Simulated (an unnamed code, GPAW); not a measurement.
# Ta2NS2 MXene monolayer: simulated STM images

Wanted: filled- and empty-state images of Ta2NS2 MXene monolayer, with its work function.

Program: GPAW 26.7.0 and the unnamed code. Level of theory: unnamed-code plane waves; layer without images along its normal, relaxation of atoms and in-plane cell; PAW set soft_1, in the first sound run; inputs show where later runs differ. Results are calculated unless marked as measured.

### Step 1. Set-up

The cell holds 5 atoms: 2 S, 2 Ta and 1 N. Its edges and angles: a = 3.155 Å, b = 3.155 Å, c = 24.144 Å, α = 90.0°, β = 90.0°, γ = 120.0°. Vacuum lies along c.

### Step 2. Relaxing the atoms

The atoms are relaxed first, since the surface dipole, and with it the work function, follows the positions of the outer layers.

input.yaml reads:

```yaml
crystal:
  lattice:
    - [3.15458, 0.0, 0.0]
    - [-1.57729, 2.7319464183, 0.0]
    - [0.0, 0.0, 24.1441631042]
  atoms:
    - { symbol: S, position: [0.3333333333, 0.6666666667, 0.3727609013] }
    - { symbol: Ta, position: [0.6666666667, 0.3333333333, 0.4484466197], spin: 1.0 }
    - { symbol: "N", position: [0.0, 0.0, 0.5] }
    - { symbol: Ta, position: [0.3333333333, 0.6666666667, 0.5515533803], spin: 1.0 }
    - { symbol: S, position: [0.6666666667, 0.3333333333, 0.6272390987] }
  periodic: [true, true, false]
magnetization:
  spin_polarized: true
kpoints:
  mp_grid: { grid: [12, 12, 1] }
hamiltonian:
  xc: pbe
  pseudopotentials: { kind: paw, paw: { folder: soft_1 } }
scf:
  occupations: { method: fermi_dirac, width: 0.05 }
relax:
  f_tol: 0.01
  max_steps: 90
  cell: {}
```

Launch:

```sh
dft run input.yaml --threads 4 --pin off --max-ram 8192MiB --backend cpu --events-out ev --progress --plain --runs-dir out
```

Numbers of over 12 decimals in the logs are rounded to 6 here.

What it wrote:

```text
Warning: crystal.periodic: the lattice vector that does not repeat stood 0.000° off the slab's normal, 24.144 Å along it as the deck builds it. The run solves the slab on a vector along the normal, 36.088 Å long, with every atom where it was (on the deck's vector they left 18.00 Å outside them, and the widest stretch free of ions among them is 1.83 Å). A fractional position that the run reports is one of the run's ce [...]
crystal.periodic: the lattice vector that does not repeat stood 0.000° off the slab's normal, 24.144 Å along it as the deck builds it. The run solves the slab on a vector along the normal, 36.088 Å long, with every atom where it was (on the deck's vector they left 18.00 Å outside them, and the widest stretch free of ions among them is 1.83 Å). A fractional position that the run reports is one of the run's cell, which [...]
Engine: dft, x86_64-unknown-linux-gnu
Pseudopotentials: kind: paw
Pseudopotential: S, paw, valence charge 6, recommended cutoff 420 eV (normal), soft_1/S.paw
Pseudopotential: Ta, paw, valence charge 13, recommended cutoff 420 eV (normal), soft_1/Ta.paw
Pseudopotential: N, paw, valence charge 5, recommended cutoff 420 eV (normal), soft_1/N.paw
Functional definition: PBE
  parameter kappa = 0.804
  parameter beta = 0.066725
  exchange = pbe_x(kappa = kappa, mu = beta*pi^2/3)
  correlation = pbe_c(beta = beta)
Crystal: 5 atoms, lattice volume = 311.014 Å³
Basis set: ecut = 420 eV, 6001 PW (Γ), exchange–correlation on 48×48×486 points (8 copies of the dense FFT grid, shifted against one another)
Bands: 28, of which v1, the nominal top of the filled ones, is band 22 counted from 1 (21 counted from 0)
Symmetry: 12 space group operations
Space group: P-3m1 (ITA 164), of the structure as read, at distance tolerance 6.8e-5 Å
Magnetic group: BNS 164.85 (UNI 1315), of the structure as read, at distance tolerance 6.8e-5 Å
k-points: 19 of 144
Non-local potential: S, projectors of the file, l = 0: 2, l = 1: 2, l = 2: 1
Non-local potential: Ta, projectors of the file, l = 0: 3, l = 1: 2, l = 2: 2, l = 3: 1
Non-local potential: N, projectors of the file, l = 0: 2, l = 1: 2, l = 2: 1
PAW form: soft (Blöchl's): semilocal exchange-correlation on the pseudo side does not see the compensation charge
PAW one-centre angular grid: S, 110 points (default); XC on 64 Gauss nodes
PAW one-centre angular grid: Ta, 590 points (default); XC on 64 Gauss nodes
PAW one-centre angular grid: N, 110 points (default); XC on 64 Gauss nodes
Initial density: superposition of atomic densities (neutral atoms: chi_scale 0, normalization atom)
Starting moments: Σ|m| = 2 μB on 2 of 5 sites
Initial wavefunctions: pseudopotential atomic-orbital guess
Functional: x = pbe(κ = 0.804, μ = 0.219515), c = pbe(β = 0.066725)
SCF iter   1: F=—  HF=-22060.736574 eV  |F-HF|=—  |Δ(HF+E_count)|=         —  Δρ=2.45e-2 (↑2.45e-2 ↓2.10e-2)  dr2=7.95e0  dr2_m=1.26e-1  M=0.713 μB ∫|m|=0.877 μB  β_m=0.30  ethr=3.10e-3  ⟨swp⟩=14.6  Hψ=8581  notcnv=0
Mixer restart at iter 1: flushing history
preconditioner: auto → LDOS  [metal: Δε(μ)=0.074 eV  Ē_g=9.443 eV  σ=0.050 eV  W_gap=0.35  n_scr=22 (ndim 8)  ℏωp=10.9 eV  f_vac=0.724  D(μ)=2.51/eV (n_scr^D=12)]
spin=Collinear: LDOS preconditioning applied to the charge; magnetization (m = ρ↑ − ρ↓) channel mixes plain (no charge-response kernel on spin).
SCF iter   2: F=—  HF=-22059.573880 eV  |F-HF|=—  |Δ(HF+E_count)|=    1.16e0  Δρ=1.67e-2 (↑1.67e-2 ↓1.40e-2)  dr2=3.64e0  dr2_m=8.09e-2  M=0.555 μB ∫|m|=0.734 μB  β_m=0.58  ethr=3.10e-3  ⟨swp⟩=3.1  Hψ=2434  notcnv=0  defer=35
SCF iter   3: F=—  HF=-22058.872846 eV  |F-HF|=—  |Δ(HF+E_count)|=   7.01e-1  Δρ=2.84e-3 (↑2.84e-3 ↓2.66e-3)  dr2=4.65e-2  dr2_m=8.39e-3  M=0.232 μB ∫|m|=0.366 μB  β_m=0.61  ethr=3.10e-3  ⟨swp⟩=4.4  Hψ=2645  notcnv=0  defer=35
SCF iter   4: F=—  HF=-22058.917708 eV  |F-HF|=—  |Δ(HF+E_count)|=         —  Δρ=2.01e-3 (↑2.01e-3 ↓1.72e-3)  dr2=4.42e-3  dr2_m=8.03e-3  M=0.070 μB ∫|m|=0.147 μB  β_m=0.61  ethr=1.08e-4  ⟨swp⟩=4.4  Hψ=3032  notcnv=0  defer=24
SCF iter   5: F=—  HF=-22058.920647 eV  |F-HF|=—  |Δ(HF+E_count)|=   2.94e-3  Δρ=8.99e-4 (↑8.99e-4 ↓8.06e-4)  dr2=4.45e-4  dr2_m=1.94e-3  M=0.036 μB ∫|m|=0.082 μB  β_m=0.81  ethr=1.03e-5  ⟨swp⟩=3.5  Hψ=2463  notcnv=0  defer=24
SCF iter   6: F=—  HF=-22058.921886 eV  |F-HF|=—  |Δ(HF+E_count)|=   1.24e-3  Δρ=1.97e-4 (↑1.34e-4 ↓1.97e-4)  dr2=9.88e-5  dr2_m=6.50e-5  M=0.007 μB ∫|m|=0.020 μB  β_m=0.82  ethr=1.03e-6  ⟨swp⟩=3.5  Hψ=2652  notcnv=0  defer=24
SCF iter   7: F=—  HF=-22058.921943 eV  |F-HF|=—  |Δ(HF+E_count)|=   5.62e-5  Δρ=4.94e-5 (↑4.94e-5 ↓4.59e-5)  dr2=2.92e-6  dr2_m=5.76e-6  M=0.002 μB ∫|m|=0.006 μB  β_m=0.87  ethr=2.30e-7  ⟨swp⟩=3.5  Hψ=2455  notcnv=0  defer=24
SCF iter   8: F=—  HF=-22058.921956 eV  |F-HF|=—  |Δ(HF+E_count)|=   1.30e-5  Δρ=1.17e-5 (↑1.17e-5 ↓1.09e-5)  dr2=7.61e-7  dr2_m=2.18e-7  M=0.000 μB ∫|m|=0.001 μB  β_m=0.84  ethr=6.80e-9  ⟨swp⟩=4.1  Hψ=2900  notcnv=0  defer=24
SCF iter   9: F=—  HF=-22058.921956 eV  |F-HF|=—  |Δ(HF+E_count)|=   4.82e-7  Δρ=3.34e-6 (↑2.91e-6 ↓3.34e-6)  dr2=3.98e-8  dr2_m=2.17e-8  M=-0.000 μB ∫|m|=0.000 μB  β_m=0.89  ethr=1.77e-9  ⟨swp⟩=3.0  Hψ=2258  notcnv=0  defer=24
SCF iter  10: F=—  HF=-22058.921956 eV  |F-HF|=—  |Δ(HF+E_count)|=   1.23e-7  Δρ=7.56e-7 (↑7.56e-7 ↓5.91e-7)  dr2=2.03e-9  dr2_m=1.10e-9  M=-0.000 μB ∫|m|=0.000 μB  β_m=0.94  ethr=9.25e-11  ⟨swp⟩=3.6  Hψ=2654  notcnv=0  defer=24
SCF iter  11: F=—  HF=-22058.921956 eV  |F-HF|=—  |Δ(HF+E_count)|=   1.25e-8  Δρ=1.85e-7 (↑1.85e-7 ↓1.82e-7)  dr2=8.28e-11  dr2_m=7.07e-11  M=-0.000 μB ∫|m|=0.000 μB  β_m=0.94  ethr=4.72e-12  ⟨swp⟩=3.8  Hψ=2715  notcnv=0  defer=24
SCF iter  12: F=-22058.921956 eV  HF=-22058.921956 eV  |F-HF|=2.18e-11  |Δ(HF+E_count)|=  8.62e-10  Δρ=5.71e-8 (↑3.46e-8 ↓5.71e-8)  dr2=1.52e-11  dr2_m=3.63e-12  M=-0.000 μB ∫|m|=0.000 μB  ethr=1.00e-12  ⟨swp⟩=1.2  Hψ=3484  notcnv=0
WARN: the starting moments were not kept: the SCF closed with an absolute magnetisation of 3.4e-6 μB, where they sum to 2 μB in size (2 sites). That is at most 0.1 of that sum. Measured as dr2_m measures the in/out step, that magnetisation stands 1.0e-12 eV from none, at or under the dr2_threshold of 1.0e-7 eV: it is no larger than a step whose dr2_m would equal this threshold. The system may hold no moment; this SCF [...]
SCF 1 converged in 12 iterations: F = -22058.921956 eV  dr2 = 1.52e-11
  greatest PAW one-centre occupation: 0.999 electrons in one spin orbital (limit 2), on the Ta atom at site 3 (counted from 0), in its partial waves of l = 0
[...]
relax step   4: F+E_penalty+E_count = -22059.76578606 eV  Δ(F+E_penalty+E_count) = -3.972e-2 eV  max|allowed force component| = 1.123e-1 eV/Å  Δτ_max = 0.0556 Å  P = -0.142 N/m  Ω = 341.979 Å³  energy of the carried Pulay correction = -4.524e-3 eV  fix = [c, alpha, beta]  reactions: c -0.000 N/m  (9 SCF iters, dr2 threshold 5.00e-7 eV, accepted)
[...]
relax step   5: F+E_penalty+E_count = -22059.76726937 eV  Δ(F+E_penalty+E_count) = -1.483e-3 eV  max|allowed force component| = 5.040e-3 eV/Å  Δτ_max = 0.0136 Å  P = -0.023 N/m  Ω = 342.814 Å³  energy of the carried Pulay correction = -4.640e-3 eV  fix = [c, alpha, beta]  reactions: c -0.000 N/m  (8 SCF iters, dr2 threshold 5.00e-7 eV, accepted)
[...]
relax step   6: F+E_penalty+E_count = -22059.77554942 eV  Δ(F+E_penalty+E_count) = -8.280e-3 eV  max|allowed force component| = 4.305e-3 eV/Å  Δτ_max = 0.0000 Å  P = +0.115 N/m  Ω = 342.814 Å³  fix = [c, alpha, beta]  reactions: c +0.000 N/m  stress off target by 1.15e-1 N/m on what of the cell is left free  SCF on the basis re-selected at this cell (its energy is not comparable with the rows above)  (9 SCF iters)
[...]
relax step   7: F+E_penalty+E_count = -22059.77554352 eV  Δ(F+E_penalty+E_count) = +5.909e-6 eV  max|allowed force component| = 1.114e-3 eV/Å  Δτ_max = 0.0002 Å  P = +0.014 N/m  Ω = 343.022 Å³  energy of the carried Pulay correction = -2.831e-5 eV  fix = [c, alpha, beta]  reactions: c +0.000 N/m  (7 SCF iters, dr2 threshold 1.27e-8 eV, accepted)
iter 1 solved again at ethr=7.84e-7 eV; its pass at ethr=3.10e-3 eV (dr2=3.37e-4 eV) is discarded
SCF iter   1: F=—  HF=-22059.775462 eV  |F-HF|=—  |Δ(HF+E_count)|=         —  Δρ=2.97e-6 (↑2.97e-6 ↓2.97e-6)  dr2=9.84e-9  dr2_m=1.51e-12  M=-0.000 μB ∫|m|=0.000 μB  β_m=0.65  ethr=7.84e-7  ⟨swp⟩=6.6  Hψ=14322  notcnv=0
eigensolver tolerance schedule: the retry pair's looser diagonalisation over-reported the residual by 34256.04 of it (diagonalisation noise at an unbounded share of the residual, at the tolerance the schedule requests for it); recorded, not acted on — ethr = c·dr2/N_el stays at c = 1.0e-1
preconditioner: auto → Resta (q_TF=auto, 1.930 Å⁻¹)  ε∞=2.4  [insulator: Δε(μ)=0.175 eV  Ē_g=8.892 eV  σ=0.050 eV  W_gap=0.61  n_scr=22 (ndim 8)  ℏωp=10.4 eV  f_vac=0.748  D(μ)=1.19/eV (n_scr^D=8)  ε∞_Penn≈2.4  vacuum switching on, ρ_ref=5.7e-3 e/Å³]
spin=Collinear: Resta preconditioning applied to the charge; magnetization (m = ρ↑ − ρ↓) channel mixes plain (no charge-response kernel on spin).
SCF iter   2: F=—  HF=-22059.775545 eV  |F-HF|=—  |Δ(HF+E_count)|=   8.27e-5  Δρ=1.15e-6 (↑1.15e-6 ↓1.15e-6)  dr2=1.48e-8  dr2_m=4.15e-13  M=-0.000 μB ∫|m|=0.000 μB  β_m=0.30  ethr=2.29e-11  ⟨swp⟩=7.4  Hψ=5256  notcnv=0
SCF iter   3: F=—  HF=-22059.775537 eV  |F-HF|=—  |Δ(HF+E_count)|=   7.41e-6  Δρ=1.37e-6 (↑1.37e-6 ↓1.37e-6)  dr2=2.81e-9  dr2_m=5.24e-13  M=-0.000 μB ∫|m|=0.000 μB  β_m=0.65  ethr=2.29e-11  ⟨swp⟩=2.8  Hψ=1650  notcnv=0
SCF iter   4: F=—  HF=-22059.775555 eV  |F-HF|=—  |Δ(HF+E_count)|=   1.77e-5  Δρ=5.28e-7 (↑5.25e-7 ↓5.28e-7)  dr2=1.11e-9  dr2_m=1.39e-13  M=-0.000 μB ∫|m|=0.000 μB  β_m=0.57  ethr=6.53e-12  ⟨swp⟩=4.8  Hψ=2718  notcnv=0
SCF iter   5: F=—  HF=-22059.775561 eV  |F-HF|=—  |Δ(HF+E_count)|=   5.75e-6  Δρ=2.02e-7 (↑2.02e-7 ↓2.02e-7)  dr2=1.34e-9  dr2_m=3.37e-14  M=-0.000 μB ∫|m|=0.000 μB  β_m=0.57  ethr=2.58e-12  ⟨swp⟩=4.5  Hψ=2504  notcnv=0
SCF iter   6: F=—  HF=-22059.775562 eV  |F-HF|=—  |Δ(HF+E_count)|=   7.28e-7  Δρ=7.62e-8 (↑7.61e-8 ↓7.62e-8)  dr2=1.70e-10  dr2_m=1.16e-14  M=-0.000 μB ∫|m|=0.000 μB  β_m=0.75  ethr=2.58e-12  ⟨swp⟩=2.6  Hψ=1464  notcnv=0
SCF iter   7: F=-22059.775562 eV  HF=-22059.775562 eV  |F-HF|=9.46e-11  |Δ(HF+E_count)|=   1.31e-8  Δρ=1.28e-8 (↑1.24e-8 ↓1.28e-8)  dr2=2.33e-12  dr2_m=2.11e-15  M=-0.000 μB ∫|m|=0.000 μB  ethr=1.00e-12  ⟨swp⟩=8.9  Hψ=7921  notcnv=0
the starting moments were not kept: the SCF closed with an absolute magnetisation of 7.7e-8 μB, where they sum to 2 μB in size (2 sites). That is at most 0.1 of that sum. Measured as dr2_m measures the in/out step, that magnetisation stands 6.1e-16 eV from none, at or under the dr2_threshold of 1.9e-11 eV: it is no larger than a step whose dr2_m would equal this threshold.
SCF 8 converged in 7 iterations: F = -22059.775562 eV  dr2 = 2.33e-12
relax step   8: F+E_penalty+E_count = -22059.77556159 eV  Δ(F+E_penalty+E_count) = -1.807e-5 eV  max|allowed force component| = 1.116e-3 eV/Å  Δτ_max = 0.0000 Å  P = +0.014 N/m  Ω = 343.022 Å³  fix = [c, alpha, beta]  reactions: c +0.000 N/m  stress off target by 1.41e-2 N/m on what of the cell is left free  SCF on the basis re-selected at this cell (its energy is not comparable with the rows above)  (7 SCF iters)
basis re-selected at this cell: Δ(F+E_penalty+E_count) = -1.807e-5 eV, ΔP = +0.000 N/m vs the last step (what re-selecting the basis moved, of the pressure what is left beyond the Pulay correction that the steps carried, after the strain that the cell walked since its last selection, with what the two solves' SCF thresholds leave and, on support functions, any second-order correction that the steps lacked; it is no m [...]
SCF converged after 7 iterations
Magnetization: -0.0000 μB (21.5000 up, 21.5000 down)
Absolute magnetization: 0.0000 μB (∫|ρ↑−ρ↓|, with the PAW one-centre terms)
Spin contamination: 0.0000 ħ² per cell (⟨S²⟩ above its minimum at these occupations)
Per-site moments (μB) at R_I (Å): [(5.6619303434698175e-9, 1.024943), (-8.74799600302645e-9, 0.918099), (1.649238549628612e-8, 0.918099), (-8.747995975563302e-9, 0.918099), (5.661930387780206e-9, 1.024943)]
Free energy (F): -22059.775562 eV
Harris-Foulkes:  -22059.775562 eV  (|F-HF|=9.46e-11)
Internal energy: -22059.765470 eV  (E = F + TS)
E sigma→0 (E₀):  -22059.770516 eV
Entropy (-TS):   -0.010091 eV (-2.018 meV/atom)
Fermi energy:    -5.082178 eV
--- Per-component energies (eV) ---
  E_band       = -1099.719258
  E_kinetic    = 1125.851745
  E_local      = -124780.380137  (includes V_loc(G=0)·N_el)
  E_nonlocal   = 82.436369
  E_hartree    = 61713.410475
  E_xc         = -880.352747
  E_vxc        = -708.944432  (∫ρ·V_xc dr)
  E_paw        = -17954.317107  (= ΣΔE_a)
  E_vpaw       = -245.504663  (= ΣTr[D̂ρ^β])
  E_aug_tail   = 0.001035  (compensation charges beyond the density's cutoff)
  E_ewald      = 58633.584896
  E_smearing   = -0.010091  (= −TS)
  E_closure    = 0.000000  (closes the sum)
  Σ components = -22059.775562   (vs F -22059.775562, Δ=0.00e0)
--- Forces (eV/Å), atoms counted from 1 ---
  atom   1  S      0.00000000     0.00000000     0.00015357
  atom   2  Ta    -0.00000000    -0.00000000    -0.00111564
  atom   3  N     -0.00000000     0.00000000     0.00000000
  atom   4  Ta    -0.00000000     0.00000000     0.00111564
  atom   5  S      0.00000000    -0.00000000    -0.00015357
  max |Σ_I F_I| component: 6.94e-18 eV/Å
--- 2D stress c σ (N/m, compression-positive) ---
        0.014116       0.000000      -0.000000
        0.000000       0.014116      -0.000000
       -0.000000      -0.000000       0.000000
  P = ½ c Tr σ = 0.0141 N/m
--- Relaxed structure (6 steps of the walk, 6 accepted, 2 SCFs on fresh bases) ---
  F+E_penalty+E_count = -22059.77556159 eV   max|allowed force component| = 1.116e-3 eV/Å   (the final SCF, on the basis selected at the relaxed cell)
  cell:  # Å, volume = 343.0221 Å³
    - [3.312931, 0, 0]
    - [-1.656465, 2.869082, 0]
    - [0, 0, 36.088326]
  atoms:
    - { symbol: S, position: [0.333333, 0.666667, 0.259032] }
    - { symbol: Ta, position: [0.666667, 0.333333, 0.302979] }
    - { symbol: N, position: [0, 0, 0.334515] }
    - { symbol: Ta, position: [0.333333, 0.666667, 0.366051] }
    - { symbol: S, position: [0.666667, 0.333333, 0.409997] }
```

Elapsed: 43 s, on 4 threads of AMD EPYC 7R13 (Zen 3), shared host; peak memory 0.91 GiB.

Step by step:

| step | energy less that of the first step (eV) | largest force component (eV/Å) | volume (Å³) |
| --- | --- | --- | --- |
| 1 | 0.0000 | 2.2680 | 311.01 |
| 2 | -0.5442 | 0.9542 | 317.90 |
| 3 | -0.8041 | 0.9094 | 344.98 |
| 4 | -0.8438 | 0.1123 | 341.98 |
| 5 | -0.8453 | 0.0050 | 342.81 |
| 6* | -0.8536 | 0.0043 | 342.81 |
| 7 | -0.8536 | 0.0011 | 343.02 |
| 8* | -0.8536 | 0.0011 | 343.02 |

Relaxation steps marked * repeat the geometry before them on a plane-wave basis chosen anew for their cell, so energy and pressure can jump there.

The run keeps the 12 symmetry operations that it works with, so distortions that break them were not tested.

| cell as run | before | after | change |
| --- | --- | --- | --- |
| a (Å) | 3.155 | 3.313 | +5.0 % |
| b (Å) | 3.155 | 3.313 | +5.0 % |

The atoms that moved most (Å, along periodic axes as changes of fractional coordinates times the final cell, across vacuum about the mean position):

| atom | dx | dy | dz | length |
| --- | --- | --- | --- | --- |
| S5 | 0.000 | 0.000 | -0.348 | 0.348 |
| S1 | 0.000 | 0.000 | 0.348 | 0.348 |
| Ta2 | 0.000 | 0.000 | 0.107 | 0.107 |
| Ta4 | 0.000 | 0.000 | -0.107 | 0.107 |

Final coordinates:

```cif
data_structure
_symmetry_space_group_name_H-M 'P 1'
_symmetry_Int_Tables_number 1
_cell_length_a 3.3129
_cell_length_b 3.3129
_cell_length_c 36.0883
_cell_angle_alpha 90.000
_cell_angle_beta 90.000
_cell_angle_gamma 120.000
_cell_volume 343.02
loop_
_atom_site_label
_atom_site_type_symbol
_atom_site_fract_x
_atom_site_fract_y
_atom_site_fract_z
_atom_site_occupancy
S1 S 0.33333 0.66667 0.25903 1
Ta2 Ta 0.66667 0.33333 0.30298 1
N3 N 0.00000 0.00000 0.33451 1
Ta4 Ta 0.33333 0.66667 0.36605 1
S5 S 0.66667 0.33333 0.41000 1
```

Numbers from this step:

| Property | Result |
| --- | --- |
| free energy | -22059.7756 eV |
| smearing term TS | 0.01009 eV |
| symmetry operations | 12 |

The relaxation lowered the energy of the cell by 0.854 eV.

(Continued in part 2 of 3.)

[Logs are printed without paths, hosts, clocks, repeated set-up lines and the standing remarks that a program may print on its own settings, such as how far it seeks lower states.]

[Hosts, paths, dates, database ids (printed as entryN), source tags and the programs' standing remarks are cut or masked in the printed files.]
